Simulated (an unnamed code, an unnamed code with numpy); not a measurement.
## SiC (6H polytype, cell built by hand): Seebeck coefficient, 600 K against p-type doping, fitted and tested on a withheld row

System: SiC (6H polytype, cell built by hand), 6 Si and 6 C in the cell, space group P6_3mc. Cell as run: a = 3.079, b = 3.079, c = 15.108 Å, angles 90.0, 90.0, 120.0°, 12 atoms. From the study “Carriers in SiC (6H polytype, cell built by hand)”.

Method: DFT r2SCAN, scalar-relativistic, plane waves, PAW; PAW set soft_1 (unnamed code). Settings shared by all rows: cutoff 500 eV. Semilocal functionals usually give gaps that are too small, and light masses that are too light along with them. The cell was built by hand with ideal stacking and relaxed free-standing, without a substrate.

Boltzmann transport in rigid bands with a constant relaxation time, without phonon drag. Mean of the diagonal.

Results; the value marked ? is withheld:

```
p-type doping (cm⁻³)  Seebeck coefficient, 600 K (μV/K)
            1.000e17                              871.9
            1.000e18                              673.5
            3.000e18                              578.9
            1.000e19                                  ?
            3.000e19                              381.5
            1.000e20                              280.5
            3.000e20                              194.3
            1.000e21                              117.2
```

Choose a law, fit it, and give the withheld Seebeck coefficient, 600 K (p-type doping = 1.000e19 cm⁻³).

**Law.** For a non-degenerate semiconductor the Seebeck coefficient moves by (k/e) ln 10 = 198 μV/K for each decade of carriers, a straight line in log10 n. Only rows with |S| over 200 μV/K (a picked bound, near the onset of degeneracy) and past any maximum of |S| are used. In symbols, S = c0 + c1 log10 n, with Seebeck coefficient, 600 K in μV/K.

**Fit.** Least squares on 5 rows: the means are 18.5908 for log10 n and 557.26 for the value; the sums about the means are Sxx = 5.66383 and Sxy = -1117.44. So c1 = Sxy/Sxx = -197.293 and c0 = 557.26 − c1 × 18.5908 = 4225.1.

```
p-type doping (cm⁻³)  log10 n  computed     fit  computed − fit
            1.000e17       17     871.9  871.12            0.78
            1.000e18       18     673.5  673.83           -0.33
            3.000e18   18.477     578.9  579.72           -0.82
            3.000e19   19.477     381.5  382.42           -0.92
            1.000e20       20     280.5  279.24            1.26
```

The slope is -197 μV/K a decade, 99 % of the non-degenerate 198.

**Prediction.** At p-type doping = 1.000e19 cm⁻³, log10 n = 19, so the law predicts 476.53 μV/K. The computed value is 475.4 μV/K, 1.13 below the prediction (0.2 % of it). The row lies between fitted rows, so this is an interpolation. The miss is 1.3 times the rms residual of the fit, 0.87.

Measured cost of this study's runs, whether or not they are used above (unnamed code, r2SCAN, SiC, 12 atoms, cutoff 500 eV), all on 4 threads of Intel Xeon at 2.50GHz (Skylake/Cascade Lake), shared host:

| run | k-mesh | dense mesh | runs | wall time |
| --- | --- | --- | --- | --- |
| SCF | 6×6×2 | – | 1 | 6.4 s |
| cell relaxation | 9×9×2 | – | 2 | 21 to 49 s each |
| SCF, dense-mesh levels and bands, from a saved state | 9×9×2 | 18×18×4 | 1 | 47 s |
| SCF and states at listed k-points, from a saved state | 9×9×2 | – | 1 | 38 s |

Each time is that of one step. Some steps read the files of earlier runs, which need not all be listed here.

[Launcher and loader lines and one remark on files are left out of these logs.]

[Logs are printed without paths, hosts, clocks, repeated set-up lines and the standing remarks that a program may print on its own settings, such as how far it seeks lower states.]

[Hosts, paths, dates, database ids (printed as entryN), source tags and the programs' standing remarks are cut or masked in the printed files.]
